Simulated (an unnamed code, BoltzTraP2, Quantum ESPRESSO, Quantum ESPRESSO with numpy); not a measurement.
# HfO2 (invented, started as CdI2): band edges in two programs, part 2 of 4

Aim: do two plane-wave programs agree on the gap, masses and deformation potentials of HfO2 (invented, started as CdI2)?

Quantum ESPRESSO 7.5 and the unnamed code; DFT PBEsol, scalar-relativistic, plane waves, PseudoDojo norm-conserving pseudopotentials.

So far, gap on the ground-state mesh (eV): step 2 (ground state, Quantum ESPRESSO) 4.88.

### 3. Bands over the whole zone, Quantum ESPRESSO

A mesh of 18×18×10 points at fixed density shows where the extrema lie and feeds the interpolation.

Contents of nscf.in:

```
 &control
  verbosity = 'high'
    calculation='nscf',
    prefix='x',
    outdir='./tmp',
    pseudo_dir='./pseudo',
 /
 &system
  nbnd = 21
    ibrav=0,
    nat=3,
    ntyp=2,
    ecutwfc=84.0,
    occupations='fixed',
 /
 &electrons
  diago_full_acc = .true.
  diago_thr_init = 1.0d-9
    conv_thr=1.0d-12,
    mixing_beta=0.7,
    electron_maxstep=100,
 /
ATOMIC_SPECIES
 Hf    178.4900  Hf.upf
 O      15.9990  O.upf
CELL_PARAMETERS angstrom
     3.206858573    0.000000000    0.000000000
    -1.603429287    2.777220991    0.000000000
     0.000000000    0.000000000    5.057437858
ATOMIC_POSITIONS crystal
 Hf     0.000000000   0.000000000   0.000000000
 O      0.333333333   0.666666667   0.189379221
 O      0.666666667   0.333333333   0.810620779
K_POINTS automatic
 18 18 10 0 0 0
```

Command:

```sh
$ OMP_NUM_THREADS=1 mpirun -n 4 pw.x -nk 4 -in nscf.in > nscf.out
```

The program printed:

```text
[banner, memory and clock lines left out]
Program PWSCF v.7.5

     Atomic positions and unit cell read from directory:
     ./tmp/x.save/

     Message from routine setup:
     using ibrav=0 with symmetry is DISCOURAGED, use correct ibrav instead

     G-vector sticks info

     bravais-lattice index     =            0
     lattice parameter (alat)  =       6.0601  a.u.
     unit-cell volume          =     303.9607 (a.u.)^3
     number of atoms/cell      =            3
     number of atomic types    =            2
     number of electrons       =        24.00
     number of Kohn-Sham states=           21
     kinetic-energy cutoff     =      84.0000  Ry
     charge density cutoff     =     336.0000  Ry
     Exchange-correlation= PBESOL
                           (   1   4  10   8   0   0   0)

     celldm(1)=   6.060084  celldm(2)=   0.000000  celldm(3)=   0.000000
     celldm(4)=   0.000000  celldm(5)=   0.000000  celldm(6)=   0.000000

     crystal axes: (cart. coord. in units of alat)
               a(1) = (   1.000000   0.000000   0.000000 )
               a(2) = (  -0.500000   0.866025   0.000000 )
               a(3) = (   0.000000   0.000000   1.577069 )

     reciprocal axes: (cart. coord. in units 2 pi/alat)
               b(1) = (  1.000000  0.577350 -0.000000 )
               b(2) = (  0.000000  1.154701  0.000000 )
               b(3) = (  0.000000 -0.000000  0.634088 )

     PseudoPot. # 1 for Hf read from file:
     ./pseudo/Hf.upf
     Pseudo is Norm-conserving + core correction, Zval = 12.0
     Using radial grid of 1656 points,  8 beta functions with:
                l(1) =   0
                l(2) =   0
                l(3) =   1
                l(4) =   1
                l(5) =   2
                l(6) =   2
                l(7) =   3
                l(8) =   3

     PseudoPot. # 2 for O  read from file:
     ./pseudo/O.upf
     Pseudo is Norm-conserving + core correction, Zval =  6.0
     Using radial grid of  936 points,  5 beta functions with:
                l(1) =   0
                l(2) =   0
                l(3) =   1
                l(4) =   1
                l(5) =   2

     atomic species   valence    mass     pseudopotential
     Hf               12.00   178.49000     Hf( 1.00)
     O                 6.00    15.99900     O ( 1.00)

     12 Sym. Ops., with inversion, found

   Cartesian axes

     site n.     atom                  positions (alat units)
         1        Hf     tau(   1) = (   0.0000000   0.0000000   0.0000000  )
         2        O      tau(   2) = (  -0.0000000   0.5773503   0.2986641  )
         3        O      tau(   3) = (   0.5000000   0.2886751   1.2784051  )

   Crystallographic axes

     site n.     atom                  positions (cryst. coord.)
         1        Hf     tau(   1) = (  0.0000000  0.0000000  0.0000000  )
         2        O      tau(   2) = (  0.3333333  0.6666667  0.1893792  )
         3        O      tau(   3) = (  0.6666667  0.3333333  0.8106208  )

     number of k points=   330
                       cart. coord. in units 2pi/alat
        k(    1) = (   0.0000000   0.0000000   0.0000000), wk =   0.0006173
        k(    2) = (   0.0000000   0.0000000   0.0634088), wk =   0.0012346
        k(    3) = (   0.0000000   0.0000000   0.1268175), wk =   0.0012346
        k(    4) = (   0.0000000   0.0000000   0.1902263), wk =   0.0012346
        k(    5) = (   0.0000000   0.0000000   0.2536350), wk =   0.0012346
        k(    6) = (   0.0000000   0.0000000  -0.3170438), wk =   0.0006173
        [...]

                       cryst. coord.
        k(    1) = (   0.0000000   0.0000000   0.0000000), wk =   0.0006173
        k(    2) = (   0.0000000   0.0000000   0.1000000), wk =   0.0012346
        k(    3) = (   0.0000000   0.0000000   0.2000000), wk =   0.0012346
        k(    4) = (   0.0000000   0.0000000   0.3000000), wk =   0.0012346
        k(    5) = (   0.0000000   0.0000000   0.4000000), wk =   0.0012346
        k(    6) = (   0.0000000   0.0000000  -0.5000000), wk =   0.0006173
        [...]

     Dense  grid:    31645 G-vectors     FFT dimensions: (  36,  36,  60)

     The potential is recalculated from file :
     ./tmp/x.save/charge-density

     Starting wfcs are   18 randomized atomic wfcs +    3 random wfcs

     Band Structure Calculation
     Davidson diagonalization with overlap

     Computing kpt #:     1  of    83 on this pool

     Computing kpt #:     2  of    83 on this pool

     Computing kpt #:     3  of    83 on this pool

     Computing kpt #:     4  of    83 on this pool

     Computing kpt #:     5  of    83 on this pool

     Computing kpt #:     6  of    83 on this pool

     Computing kpt #:     7  of    83 on this pool

     Computing kpt #:     8  of    83 on this pool

     Computing kpt #:     9  of    83 on this pool

     Computing kpt #:    10  of    83 on this pool

     Computing kpt #:    11  of    83 on this pool

     Computing kpt #:    12  of    83 on this pool

     Computing kpt #:    13  of    83 on this pool

     Computing kpt #:    14  of    83 on this pool

     Computing kpt #:    15  of    83 on this pool

     Computing kpt #:    16  of    83 on this pool

[...]
Computing kpt #:    76  of    83 on this pool

     Computing kpt #:    77  of    83 on this pool

     Computing kpt #:    78  of    83 on this pool

     Computing kpt #:    79  of    83 on this pool

     Computing kpt #:    80  of    83 on this pool

     Computing kpt #:    81  of    83 on this pool

     Computing kpt #:    82  of    83 on this pool

     Computing kpt #:    83  of    83 on this pool

     ethr =  1.00E-09,  avg # of iterations = 27.0

     End of band structure calculation

          k = 0.0000 0.0000 0.0000 (  3981 PWs)   bands (ev):

   -54.0249 -22.9308 -22.4530 -22.4530 -11.2487  -9.1262   2.1157   2.1157
     2.2658   5.5732   5.6390   5.6390  11.1423  11.1423  11.2666  13.8877
    16.2965  17.0167  17.0167  19.2184  23.9057

          k = 0.0000 0.0000 0.0634 (  3952 PWs)   bands (ev):

   -54.0249 -22.9309 -22.4530 -22.4530 -11.2444  -9.1323   2.1166   2.1166
     2.3048   5.5039   5.6366   5.6366  11.1390  11.1390  11.3419  13.9017
    16.2158  17.0247  17.0247  19.0884  24.2117

          k = 0.0000 0.0000 0.1268 (  3946 PWs)   bands (ev):

   -54.0249 -22.9315 -22.4530 -22.4530 -11.2332  -9.1482   2.1191   2.1191
     2.4137   5.3189   5.6305   5.6305  11.1303  11.1303  11.5453  13.9428
    15.9700  17.0459  17.0459  18.8420  24.9604

          k = 0.0000 0.0000 0.1902 (  3928 PWs)   bands (ev):

   -54.0249 -22.9321 -22.4530 -22.4530 -11.2190  -9.1681   2.1221   2.1221
     2.5660   5.0783   5.6229   5.6229  11.1196  11.1196  11.8153  14.0091
    15.5952  17.0721  17.0721  18.6637  25.3610

     [... levels at further points cut ...]
          k =-0.2778 0.5453-0.2536 (  3973 PWs)   bands (ev):

   -53.9771 -23.1638 -22.9757 -22.7050  -9.9117  -9.6159   2.5089   2.8911
     3.2643   4.6549   4.7720   5.2486  11.2632  12.3416  12.6250  16.3114
    16.4210  17.1326  19.1849  19.8094  21.2077

     highest occupied, lowest unoccupied level (ev):     5.9047   10.7283

     XML data file, pseudopotentials, collected wavefunctions
```

This step gave:

* gap on the band mesh: 4.824 eV

### 4. Effective masses, Quantum ESPRESSO

The curvature is taken from levels at small steps around each extremum, in 13 directions and at two step lengths.

bands.in, as its differences from nscf.in of step 3:

```diff
@@ -2,3 +2,3 @@
   verbosity = 'high'
-    calculation='nscf',
+    calculation='bands',
     prefix='x',
@@ -33,3 +33,12 @@
  O      0.666666667   0.333333333   0.810620779
-K_POINTS automatic
- 18 18 10 0 0 0
+K_POINTS crystal
+ 159
+   0.000000000 -0.500000000  0.000000000 1
+   0.020415496 -0.510207748  0.000000000 1
+   0.000000000 -0.482319662  0.000000000 1
+   0.000000000 -0.500000000  0.032196649 1
+   0.014435935 -0.494716081  0.000000000 1
+   0.014435935 -0.519719855  0.000000000 1
+   0.014435935 -0.507217968  0.022766469 1
+   0.014435935 -0.507217968 -0.022766469 1
+      [... 151 more points cut here ...]
```

Command:

```sh
$ OMP_NUM_THREADS=1 mpirun -n 4 pw.x -nk 4 -in bands.in > bands.out
```

The program printed:

```text
[banner, memory and clock lines left out]
Program PWSCF v.7.5

     Atomic positions and unit cell read from directory:
     ./tmp/x.save/

     Message from routine setup:
     using ibrav=0 with symmetry is DISCOURAGED, use correct ibrav instead

     G-vector sticks info

     bravais-lattice index     =            0
     lattice parameter (alat)  =       6.0601  a.u.
     unit-cell volume          =     303.9607 (a.u.)^3
     number of atoms/cell      =            3
     number of atomic types    =            2
     number of electrons       =        24.00
     number of Kohn-Sham states=           21
     kinetic-energy cutoff     =      84.0000  Ry
     charge density cutoff     =     336.0000  Ry
     Exchange-correlation= PBESOL
                           (   1   4  10   8   0   0   0)

     celldm(1)=   6.060084  celldm(2)=   0.000000  celldm(3)=   0.000000
     celldm(4)=   0.000000  celldm(5)=   0.000000  celldm(6)=   0.000000

     crystal axes: (cart. coord. in units of alat)
               a(1) = (   1.000000   0.000000   0.000000 )
               a(2) = (  -0.500000   0.866025   0.000000 )
               a(3) = (   0.000000   0.000000   1.577069 )

     reciprocal axes: (cart. coord. in units 2 pi/alat)
               b(1) = (  1.000000  0.577350 -0.000000 )
               b(2) = (  0.000000  1.154701  0.000000 )
               b(3) = (  0.000000 -0.000000  0.634088 )

     PseudoPot. # 1 for Hf read from file:
     ./pseudo/Hf.upf
     Pseudo is Norm-conserving + core correction, Zval = 12.0
     Using radial grid of 1656 points,  8 beta functions with:
                l(1) =   0
                l(2) =   0
                l(3) =   1
                l(4) =   1
                l(5) =   2
                l(6) =   2
                l(7) =   3
                l(8) =   3

     PseudoPot. # 2 for O  read from file:
     ./pseudo/O.upf
     Pseudo is Norm-conserving + core correction, Zval =  6.0
     Using radial grid of  936 points,  5 beta functions with:
                l(1) =   0
                l(2) =   0
                l(3) =   1
                l(4) =   1
                l(5) =   2

     atomic species   valence    mass     pseudopotential
     Hf               12.00   178.49000     Hf( 1.00)
     O                 6.00    15.99900     O ( 1.00)

     12 Sym. Ops., with inversion, found

   Cartesian axes

     site n.     atom                  positions (alat units)
         1        Hf     tau(   1) = (   0.0000000   0.0000000   0.0000000  )
         2        O      tau(   2) = (  -0.0000000   0.5773503   0.2986641  )
         3        O      tau(   3) = (   0.5000000   0.2886751   1.2784051  )

   Crystallographic axes

     site n.     atom                  positions (cryst. coord.)
         1        Hf     tau(   1) = (  0.0000000  0.0000000  0.0000000  )
         2        O      tau(   2) = (  0.3333333  0.6666667  0.1893792  )
         3        O      tau(   3) = (  0.6666667  0.3333333  0.8106208  )

     number of k points=   159
                       cart. coord. in units 2pi/alat
        k(    1) = (   0.0000000  -0.5773503   0.0000000), wk =   0.0125786
        k(    2) = (   0.0204155  -0.5773503   0.0000000), wk =   0.0125786
        k(    3) = (   0.0000000  -0.5569348   0.0000000), wk =   0.0125786
        k(    4) = (   0.0000000  -0.5773503   0.0204155), wk =   0.0125786
        k(    5) = (   0.0144359  -0.5629143   0.0000000), wk =   0.0125786
        k(    6) = (   0.0144359  -0.5917862   0.0000000), wk =   0.0125786
        [...]

                       cryst. coord.
        k(    1) = (   0.0000000  -0.5000000   0.0000000), wk =   0.0125786
        k(    2) = (   0.0204155  -0.5102077   0.0000000), wk =   0.0125786
        k(    3) = (   0.0000000  -0.4823197   0.0000000), wk =   0.0125786
        k(    4) = (   0.0000000  -0.5000000   0.0321966), wk =   0.0125786
        k(    5) = (   0.0144359  -0.4947161   0.0000000), wk =   0.0125786
        k(    6) = (   0.0144359  -0.5197199   0.0000000), wk =   0.0125786
        [...]

     Dense  grid:    31645 G-vectors     FFT dimensions: (  36,  36,  60)

     The potential is recalculated from file :
     ./tmp/x.save/charge-density

     Starting wfcs are   18 randomized atomic wfcs +    3 random wfcs

     Band Structure Calculation
     Davidson diagonalization with overlap

     Computing kpt #:     1  of    40 on this pool

     Computing kpt #:     2  of    40 on this pool

     Computing kpt #:     3  of    40 on this pool

     Computing kpt #:     4  of    40 on this pool

     Computing kpt #:     5  of    40 on this pool

     Computing kpt #:     6  of    40 on this pool

     Computing kpt #:     7  of    40 on this pool

     Computing kpt #:     8  of    40 on this pool

     Computing kpt #:     9  of    40 on this pool

     Computing kpt #:    10  of    40 on this pool

     Computing kpt #:    11  of    40 on this pool

     Computing kpt #:    12  of    40 on this pool

     Computing kpt #:    13  of    40 on this pool

     Computing kpt #:    14  of    40 on this pool

     Computing kpt #:    15  of    40 on this pool

     Computing kpt #:    16  of    40 on this pool

[...]
Computing kpt #:    33  of    40 on this pool

     Computing kpt #:    34  of    40 on this pool

     Computing kpt #:    35  of    40 on this pool

     Computing kpt #:    36  of    40 on this pool

     Computing kpt #:    37  of    40 on this pool

     Computing kpt #:    38  of    40 on this pool

     Computing kpt #:    39  of    40 on this pool

     Computing kpt #:    40  of    40 on this pool

     ethr =  1.00E-09,  avg # of iterations = 26.4

     End of band structure calculation

          k = 0.0000-0.5774 0.0000 (  3952 PWs)   bands (ev):

   -53.9818 -23.3730 -22.7221 -22.6248 -10.4928  -9.1253   1.4462   3.2408
     4.1460   4.4251   4.8710   5.2494  10.7283  11.9680  13.2578  16.1983
    16.5069  17.2387  18.9377  20.6813  21.4641

          k = 0.0204-0.5774 0.0000 (  3940 PWs)   bands (ev):

   -53.9818 -23.3717 -22.7219 -22.6275 -10.4884  -9.1288   1.4533   3.2361
     4.1525   4.4236   4.8609   5.2502  10.7341  11.9671  13.2482  16.1997
    16.4920  17.2689  18.9410  20.6885  21.4607

          k = 0.0000-0.5569 0.0000 (  3940 PWs)   bands (ev):

   -53.9820 -23.3704 -22.7227 -22.6243 -10.4901  -9.1309   1.4543   3.2393
     4.1201   4.4347   4.8699   5.2562  10.7310  11.9720  13.2523  16.1038
    16.5871  17.2358  18.9447  20.6757  21.4524

          k = 0.0000-0.5774 0.0204 (  3952 PWs)   bands (ev):

   -53.9818 -23.3730 -22.7221 -22.6248 -10.4929  -9.1251   1.4452   3.2403
     4.1419   4.4281   4.8715   5.2534  10.7301  11.9699  13.2577  16.1867
    16.5241  17.2384  18.8880  20.7021  21.4260

     [... levels at further points cut ...]
          k = 0.1683 0.2270-0.0236 (  3951 PWs)   bands (ev):

   -54.0041 -22.9015 -22.8345 -22.5597 -10.3896  -9.6565   2.5309   2.7211
     2.8868   4.1173   4.8134   5.9047  11.3182  11.7085  12.5515  14.1732
    15.7565  17.0412  19.2849  20.1408  22.2024

     XML data file, pseudopotentials, collected wavefunctions
```

This step gave:

- gap: 4.817 eV
- least direct gap at the extrema: 5.479 eV

Principal masses from central differences at 0.008 and 0.03 1/Å; none where several bands meet, where no mass tensor could be fitted or where the gap at the point is too small for a parabola; 0.04 and 0.08 1/Å away from Γ, where the plane-wave count jumps with k. Band extrema:

| band | point | k1 | k2 | k3 | valleys in the zone | degeneracy | E - E_VBM (eV) | direct gap there (eV) | m1 (m_e) | m2 (m_e) | m3 (m_e) | DOS mass of one valley (m_e) | conductivity mass (m_e) | non-parabolicity (1/eV) |
| --- | --- | --- | --- | --- | --- | --- | --- | --- | --- | --- | --- | --- | --- | --- |
| conduction | M | 0 | -0.5 | 0 | 3 | 1 | 4.817 | 5.479 | 1.06 | 1.86 | 5.23 | 2.17 | 1.79 | - |
| conduction | K | 0.3333 | 0.3333 | 0 | 2 | 1 | 4.88 | 5.511 | 1.34 | 1.34 | 1.37 | 1.35 | 1.35 | - |
| valence | Γ-K 0.43 | 0.1447 | 0.1446 | 0 | 6 | 1 | 0 | 5.512 | 1.4 | 2.34 | 5.3 | 2.59 | 2.25 | - |

Cartesian directions of the cell. Directional masses, by row:

| band | point | branch from the edge | offset from the edge (eV) | m along 100 (m_e) | m along 010 (m_e) | m along 001 (m_e) | m along 110 (m_e) | m along 101 (m_e) | m along 011 (m_e) | m along 111 (m_e) |
| --- | --- | --- | --- | --- | --- | --- | --- | --- | --- | --- |
| conduction | M | 1 | 0 | 1.06 | 2.31 | 3.42 | 1.44 | 1.61 | 4.88 | 2.2 |
| conduction | K | 1 | 0 | 1.34 | 1.34 | 1.37 | 1.34 | 1.35 | 1.35 | 1.35 |
| valence | Γ-K 0.43 | 1 | 0 | 2.1 | 1.57 | 4.57 | 1.44 | 2.39 | 2.58 | 1.8 |

The refined gap is 4.817 eV, 68 meV under the value on the ground-state mesh, which misses an extremum. Spin–orbit coupling is left out, and with these heavy atoms it can move the edges and change the masses.

### 5. Transport from the interpolated bands, Quantum ESPRESSO

The bands are interpolated by star functions and summed on a fine mesh. With rigid bands and one relaxation time τ, the Seebeck coefficient is free of τ and the conductivities scale with it.

This step: DFT PBEsol, scalar-relativistic, plane waves, PseudoDojo norm-conserving pseudopotentials (Quantum ESPRESSO with numpy post-processing).

This step gave:

* hole density-of-states mass at 300 K: 10.2 m_e, all valleys
* electron density-of-states mass at 300 K: 4.97 m_e, all valleys; rough where light
* gap used: 4.817 eV

Mean of the diagonal. Table of Seebeck coefficient by n-type doping:

| n-type doping (cm^-3) | 300 K (μV/K) | 600 K (μV/K) | 900 K (μV/K) |
| --- | --- | --- | --- |
| 1.0e17 | -910 | -1022 | -1073 |
| 1.0e18 | -712 | -823 | -875 |
| 3.0e18 | -618 | -729 | -780 |
| 1.0e19 | -514 | -625 | -676 |
| 3.0e19 | -420 | -530 | -582 |
| 1.0e20 | -320 | -428 | -478 |
| 3.0e20 | -233 | -335 | -384 |
| 1.0e21 | -152 | -238 | -283 |

Mean of the diagonal. Table of Seebeck coefficient by p-type doping:

| p-type doping (cm^-3) | 300 K (μV/K) | 600 K (μV/K) | 900 K (μV/K) |
| --- | --- | --- | --- |
| 1.0e17 | 994 | 1067 | 1098 |
| 1.0e18 | 796 | 869 | 899 |
| 3.0e18 | 701 | 774 | 804 |
| 1.0e19 | 598 | 671 | 701 |
| 3.0e19 | 503 | 576 | 606 |
| 1.0e20 | 400 | 472 | 502 |
| 3.0e20 | 308 | 378 | 408 |
| 1.0e21 | 211 | 275 | 304 |

Settings: bands on 18×18×10 points, 1861 star functions (5 a point), sums on 96×96×55; no shift of the gap.

The thermal density-of-states mass of electrons, 5.0 mₑ, agrees with 4.5 mₑ from the curvature and the valley count.

[end of part 2 of 4]

[Launcher and loader lines and one remark on files are left out of these logs.]

[Logs are printed without paths, hosts, clocks, repeated set-up lines and the standing remarks that a program may print on its own settings, such as how far it seeks lower states.]

[Hosts, paths, dates, database ids (printed as entryN), source tags and the programs' standing remarks are cut or masked in the printed files.]
